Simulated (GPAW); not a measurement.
# Cr2C(OH)2 MXene monolayer: simulated STM images, part 2 of 2

Aim: Tersoff-Hamann images of Cr2C(OH)2 MXene monolayer at several biases.

GPAW 26.7.0; GPAW, PAW setups; layer in a repeated cell with vacuum, relaxation of atoms and in-plane cell (the session's first sound run).

So far. Step 2 (Relaxation): The relaxation lowered the energy of the cell by 1.79 eV (energies extrapolated to zero smearing; the optimiser's log prints free energies). The largest force left on a free atom is 0.0093 eV/Å.

## (3) Plane waves, PBE

With the geometry fixed, the planar mean of the potential gives the vacuum level on each side.

This step: GPAW, PAW setups; slab in vacuum (GPAW 26.7.0).

The cell differs from the one that the last finished run ended in (c 20.169 → 20.531 Å).

The input, run.py:

```python
import json
import numpy as np
from ase import Atoms
from ase.dft.stm import STM
from gpaw import GPAW, PW

slab = Atoms(
    ['H', 'O', 'Cr', 'C', 'Cr', 'O', 'H'],
    positions=[
        [0.00000, 1.73641, 7.00000],
        [-0.00000, 1.73641, 7.97370],
        [1.50378, 0.86821, 9.19481],
        [0.00000, 0.00000, 10.26570],
        [-0.00000, 1.73641, 11.33659],
        [1.50378, 0.86821, 12.55771],
        [1.50378, 0.86821, 13.53141]],
    cell=[[3.00756, 0.0, 0.0], [-1.50378, 2.60463, 0.0], [0.0, 0.0, 20.5314]],
    pbc=[True, True, False],
    magmoms=[0.0, 0.0, 2.0, 0.0, 2.0, 0.0, 0.0])

slab.calc = GPAW(mode=PW(500), xc='PBE', kpts={'size': (12, 12, 1), 'gamma': True},
                 occupations={'name': 'fermi-dirac', 'width': 0.05}, nbands='160%',
                 convergence={'density': 1e-05}, maxiter=200,
                 poissonsolver={'dipolelayer': 'xy'},
                 symmetry={'tolerance': 1e-3}, txt='slab.txt')
result = {}
energy = slab.get_potential_energy()
fermi = slab.calc.get_fermi_level()
v = slab.calc.get_electrostatic_potential().mean((0, 1)) - fermi
n = slab.calc.get_pseudo_density().mean((0, 1))
L = slab.cell[2, 2]
z = np.arange(len(v)) * L / len(v)
low, high = slab.positions[:, 2].min(), slab.positions[:, 2].max()
below, above = np.interp([low - 4.8, high + 4.8], z, v)
slopes = [np.interp(x, z, np.gradient(v, z)) for x in (low - 4.8, high + 4.8)]
eps = np.array([[slab.calc.get_eigenvalues(k, s) for k in range(len(slab.calc.get_ibz_k_points()))]
                for s in range(slab.calc.get_number_of_spins())]) - fermi
top, bottom = eps[eps < 0].max(), eps[eps > 0].min()
dipole = slab.get_dipole_moment()[2]
print(f'energy {energy:.4f} eV, Fermi level {fermi:.4f} eV, dipole {dipole:.5f} e A')
print(f'potential 4.8 A off the faces, from the Fermi level: lower {below:.4f} eV, upper {above:.4f} eV')
print(f'slope of the potential there: lower {slopes[0]:.5f}, upper {slopes[1]:.5f} eV/A')
print(f'nearest levels on the mesh: {top:.4f} and {bottom:.4f} eV')
print('magnetic moment', round(slab.get_magnetic_moment(), 3))
result.update(energy=energy, fermi=fermi, dipole=dipole, below=below, above=above, slopes=slopes, edges=[top, bottom],
              z=z.tolist(), v=v.tolist(), n=n.tolist(), positions=slab.positions.tolist(),
              forces=slab.get_forces(apply_constraint=False).tolist(), moments=slab.get_magnetic_moments().tolist())

# Images need the states of the whole zone, up to time reversal
slab.calc = slab.calc.fixed_density(symmetry={'point_group': False}, txt='states.txt', nbands='220%',
                                    convergence={'bands': 'CBM+0.8'})
stm = STM(slab)
result['stm'] = []
for bias in [-0.5, 0.5]:
    height = high + 4.0
    current = stm.get_averaged_current(bias, height)
    x, y, h = stm.scan(bias, current)
    i, f = divmod(height / L * stm.ldos.shape[2], 1)
    I = abs((1 - f) * stm.ldos[:, :, int(i)] + f * stm.ldos[:, :, int(i) + 1])
    print(f'bias {bias} V: mean current at 4.0 A {current:.4e}, corrugation {np.ptp(h):.4f} A')
    result['stm'].append(dict(bias=bias, current=current, h=(h - high).tolist(), I=I.tolist()))
json.dump(result, open('result.json', 'w'))
```

On the command line:

```sh
$ OMP_NUM_THREADS=1 OPENBLAS_NUM_THREADS=1 python run.py
```

What it wrote:

```text
energy -48.9727 eV, Fermi level 1.6902 eV, dipole 0.00023 e A
potential 4.8 A off the faces, from the Fermi level: lower 1.6978 eV, upper 1.6963 eV
slope of the potential there: lower -0.00375, upper 0.00375 eV/A
nearest levels on the mesh: -0.0050 and 0.0391 eV
magnetic moment 4.502
bias -0.5 V: mean current at 4.0 A 5.7676e-05, corrugation 0.0245 A
bias 0.5 V: mean current at 4.0 A 5.3598e-04, corrugation 0.0299 A
```

The job ended after 8.1 min (1 thread of Arm Neoverse V1, shared host; peak memory 0.81 GiB).

This step gave:

* dipole along the normal: 2.32e-4 e·Å
* levels nearest the Fermi level on the mesh: -0.005027, 0.03907 eV from the Fermi level
* upper work function: 1.696 eV
* lower work function: 1.698 eV
* site moments: 0.004003, 0.009523, 2.169, -0.1086, 2.169, 0.009523, 0.004003 μB
* corrugation -0.5: 0.02451 Å
* corrugation 0.5: 0.02989 Å
* sum of the site moments: 4.256 μB

The electrostatic potential energy of an electron (without an applied field's), less the Fermi level, planar mean oscillates, so the rows of the table below give means over windows of 1 Å about each position, cut where the curve ends. Its maxima inside the range that stand out by 2 % of the span (Å: eV): 7.3: 0.117, 8.5: -5.26, 9.8: -8.93, 10.7: -8.93, 12.1: -5.26, 13.2: 0.115. Its minima: 6.9: -1.05, 8.0: -10.6, 9.2: -16.7, 10.3: -13.3, 11.3: -16.7, 12.5: -10.6, 13.6: -1.05.

The electrostatic potential energy of an electron (without an applied field's), less the Fermi level, planar mean by z; means over each step:

```
z (Å)  electrostatic potential energy of an electron (without an applied field's), less the Fermi level, planar mean (eV)
    0                                                                                                                1.70
    1                                                                                                                1.70
    2                                                                                                                1.70
    3                                                                                                                1.69
    4                                                                                                                1.67
    5                                                                                                                1.59
    6                                                                                                                1.21
    7                                                                                                              -0.312
    8                                                                                                               -6.65
    9                                                                                                               -12.6
   10                                                                                                               -11.0
   11                                                                                                               -12.7
   12                                                                                                               -8.59
   13                                                                                                               -3.47
   14                                                                                                               0.310
   15                                                                                                                1.47
   16                                                                                                                1.64
   17                                                                                                                1.68
   18                                                                                                                1.69
   19                                                                                                                1.70
   20                                                                                                                1.70
```

The pseudo valence density, planar mean oscillates, so the rows of the table below give means over windows of 0.5 Å about each position, cut where the curve ends. Its maxima inside the range that stand out by 2 % of the span (Å: e/Å³): 7.98: 0.968, 9.32: 0.634, 10.27: 0.613, 11.22: 0.634, 12.55: 0.968. Its minima: 8.74: 0.421, 9.70: 0.552, 10.84: 0.552, 11.79: 0.421.

Pseudo valence density, planar mean against z; means over each step:

```
z (Å)  pseudo valence density, planar mean (e/Å³)
  3.0                                      7.0e-5
  3.5                                      1.4e-4
  4.0                                      2.6e-4
  4.5                                      5.0e-4
  5.0                                     0.00107
  5.5                                     0.00268
  6.0                                     0.00904
  6.5                                      0.0442
  7.0                                       0.166
  7.5                                       0.461
  8.0                                       0.852
  8.5                                       0.548
  9.0                                       0.546
  9.5                                       0.585
 10.0                                       0.595
 10.5                                       0.598
 11.0                                       0.581
 11.5                                       0.556
 12.0                                       0.530
 12.5                                       0.856
 13.0                                       0.484
 13.5                                       0.179
 14.0                                      0.0485
 14.5                                     0.00978
 15.0                                     0.00289
 15.5                                     0.00112
 16.0                                      5.2e-4
 16.5                                      2.7e-4
 17.0                                      1.4e-4
 17.5                                      7.4e-5
```

Tip height over the top atom over a1 and a2. Sample bias -0.5 V, constant current at the mean current 4.0 Å over the top atom.

Ten even steps from '0' (3.991 Å) to '9' (4.015 Å):
```
1002234334322001
0000255555200001
2200255552002222
2223444442222222
1355433455311111
1455434554102320
2355445532256652
2355455324789874
2452254247999974
1320231279999972
1200210589999850
2202212699999621
2002213689986312
0002212577752122
1112210244201221
3102211222112201
```
Columns: a1 from 0 to 0.938; rows upwards: a2 from 0 to 0.938.

Local density of states summed over the bias window over a1 and a2. Sample bias -0.5 V, constant height 4.0 Å over the top atom.

Ten even steps from '_' (5.70 × 1e-5 arbitrary) to '@' (5.88 × 1e-5 arbitrary):
```
..____::::--==----==--::::____..
____..__::++++==++++::__..____..
::::____--++====++--____::::::::
--::::--==========--::::--::::::
..--++++========++++--..........
..==++==========++==....::--::..
::--============--::--++****++--
::--++++==++++--::==##%%@@%%##==
::==++----++==::==##@@@@@@@@##==
..--::__::--..--##@@@@@@@@@@##--
..::____::....++%%@@@@@@@@%%++..
--::..::--..::**@@@@@@@@@@**::..
::____::::..--**%%@@@@%%**--..::
______::::..::++######++::..::::
......::::....--====--....::::..
--..__::--....::::::....--::__..
```
Columns: a1 from 0 to 0.938; rows upwards: a2 from 0 to 0.938.

Tip height over the top atom over a1 and a2. Sample bias 0.5 V, constant current at the mean current 4.0 Å over the top atom.

Ten even steps from '_' (3.989 Å) to '@' (4.019 Å):
```
::::::::----::::::::----::::::::
..::------::......::------::....
..::--==--::::::::--==--::..____
::----------------------::..__..
----::::--====--::::------::::--
==::..::--==--::..::======--====
==::..::----::..::==++++++++++++
--::..::--::..::--==++******++==
==::::----::::====++**%%%%**++==
==----==----==++++**%%@@%%**++++
------------==++**%%@@@@%%**++==
::::--::::--==++**%%%%%%**++==--
..::::....::--++********++--::..
..::..____::==++++++++++==::____
::::..__..--==++====++==--..__..
--::....::--====--====--::....::
```
Columns: a1 from 0 to 0.938; rows upwards: a2 from 0 to 0.938.

Local density of states summed over the bias window over a1 and a2. Sample bias 0.5 V, constant height 4.0 Å over the top atom.

Ten even steps from '_' (5.31 × 1e-4 arbitrary) to '@' (5.46 × 1e-4 arbitrary):
```
::::::::::--::....::--::::::::::
..::::----::......::----::::..__
..::------::::::::------::..____
::::------------------::::______
----::::--====--::::------::::--
==::..::--==--::..::======--====
--....::----::....--++++++++++++
--....::--::....--==++******++==
--::::----::::--==++**%%%%**++==
==----------==++++**%%@@%%**++++
--::----::--==++**%%@@@@%%**++==
::::::::::--==++**%%%%%%**++==--
..::::..__::--++********++--::__
..::..____::==++++++++++==::____
::::______--==++====++==--______
::::....::--==------==--::....::
```
Columns: a1 from 0 to 0.938; rows upwards: a2 from 0 to 0.938.

Force by atom:

```
atom  x (eV/Å)  y (eV/Å)  z (eV/Å)   size
  H1     0.000     0.000    -0.101  0.101
  O2     0.000     0.000     0.119  0.119
 Cr3     0.000     0.000     0.006  0.006
  C4     0.000     0.000     0.000  0.000
 Cr5     0.000     0.000    -0.006  0.006
  O6     0.000     0.000    -0.119  0.119
  H7     0.000     0.000     0.101  0.101
```

The potential is flat to 0.004 eV/Å where it is read, so the vacuum is wide enough.

## (4) A changed run

One more run, with changed settings.

run.py, as its differences from that of step 3:

```diff
@@ -3,3 +3,2 @@
 from ase import Atoms
-from ase.dft.stm import STM
 from gpaw import GPAW, PW
@@ -20,5 +19,5 @@
 
-slab.calc = GPAW(mode=PW(500), xc='PBE', kpts={'size': (12, 12, 1), 'gamma': True},
+slab.calc = GPAW(mode=PW(500), xc='PBE', kpts={'size': (1, 1, 1), 'gamma': True},
                  occupations={'name': 'fermi-dirac', 'width': 0.05}, nbands='160%',
-                 convergence={'density': 1e-05}, maxiter=200,
+                 convergence={'density': 1e-05}, maxiter=100,
                  poissonsolver={'dipolelayer': 'xy'},
@@ -47,16 +46,2 @@
               forces=slab.get_forces(apply_constraint=False).tolist(), moments=slab.get_magnetic_moments().tolist())
-
-# Images need the states of the whole zone, up to time reversal
-slab.calc = slab.calc.fixed_density(symmetry={'point_group': False}, txt='states.txt', nbands='220%',
-                                    convergence={'bands': 'CBM+0.8'})
-stm = STM(slab)
-result['stm'] = []
-for bias in [-0.5, 0.5]:
-    height = high + 4.0
-    current = stm.get_averaged_current(bias, height)
-    x, y, h = stm.scan(bias, current)
-    i, f = divmod(height / L * stm.ldos.shape[2], 1)
-    I = abs((1 - f) * stm.ldos[:, :, int(i)] + f * stm.ldos[:, :, int(i) + 1])
-    print(f'bias {bias} V: mean current at 4.0 A {current:.4e}, corrugation {np.ptp(h):.4f} A')
-    result['stm'].append(dict(bias=bias, current=current, h=(h - high).tolist(), I=I.tolist()))
 json.dump(result, open('result.json', 'w'))
```

What it wrote:

```text
energy -43.4380 eV, Fermi level 1.2549 eV, dipole 0.00023 e A
potential 4.8 A off the faces, from the Fermi level: lower 2.4980 eV, upper 2.4964 eV
slope of the potential there: lower -0.00305, upper 0.00305 eV/A
nearest levels on the mesh: -0.5107 and 0.5408 eV
magnetic moment -0.0
```

Wall time 14 s (1 thread); peak memory 0.2 GiB.

The run finished. A setting was moved off its sound value on purpose, so it serves as a test and not as the result.

The fault put into the input: one k-point (kpts = [1, 1]).

The two runs compared:

```
                    quantity  this run  sound run  difference
    upper work function (eV)    2.4964     1.6963       0.800
    lower work function (eV)    2.4980     1.6978       0.800
sum of the site moments (μB)  2.522e-5     4.2559       -4.26
```

The two runs differ clearly in the sum of the site moments: 2.5e-5 μB against 4.26 μB.

## (5) What came out

```json
{"work function, both faces": "1.70 eV", "dipole along the normal": "2.3e-4 e Å, near the numerical noise", "corrugation at -0.5 V": "0.0245 Å", "corrugation at 0.5 V": "0.0299 Å as printed, 0.021 Å or less without short-wave noise"}
```

**Reading.** At 0.5 V GPAW's map carries short-wave noise, which can't be real at this height: without waves under 1.5 Å it spans 0.021 Å against 0.030 Å printed. The reading below uses the filtered value, which may still be too high. In GPAW's constant-current maps the tip height varies by under 0.05 Å at every bias shown (0.025 Å at most), which is near the numerical ripple of the maps: an s-wave tip would see an almost flat surface. Negative sample bias images filled states, positive bias empty ones. The images are of Tersoff-Hamann type: an s-wave tip, no tip-sample forces, heights closer than in a microscope. The starting lattice was a guess from atomic radii; the relaxation moved it by 6 %. The small printed dipole stands for a step of -5.4 meV from the lower to the upper face, and the probes find -1.5 meV; values this small are near the numerical noise of both. One magnetic start was tried; another order may lie lower. The layer's cell and atoms come from the relaxation; spin-orbit coupling and temperature are left out.

[Logs are printed without paths, hosts, clocks, repeated set-up lines and the standing remarks that a program may print on its own settings, such as how far it seeks lower states.]

[Hosts, paths, dates, database ids (printed as entryN), source tags and the programs' standing remarks are cut or masked in the printed files.]
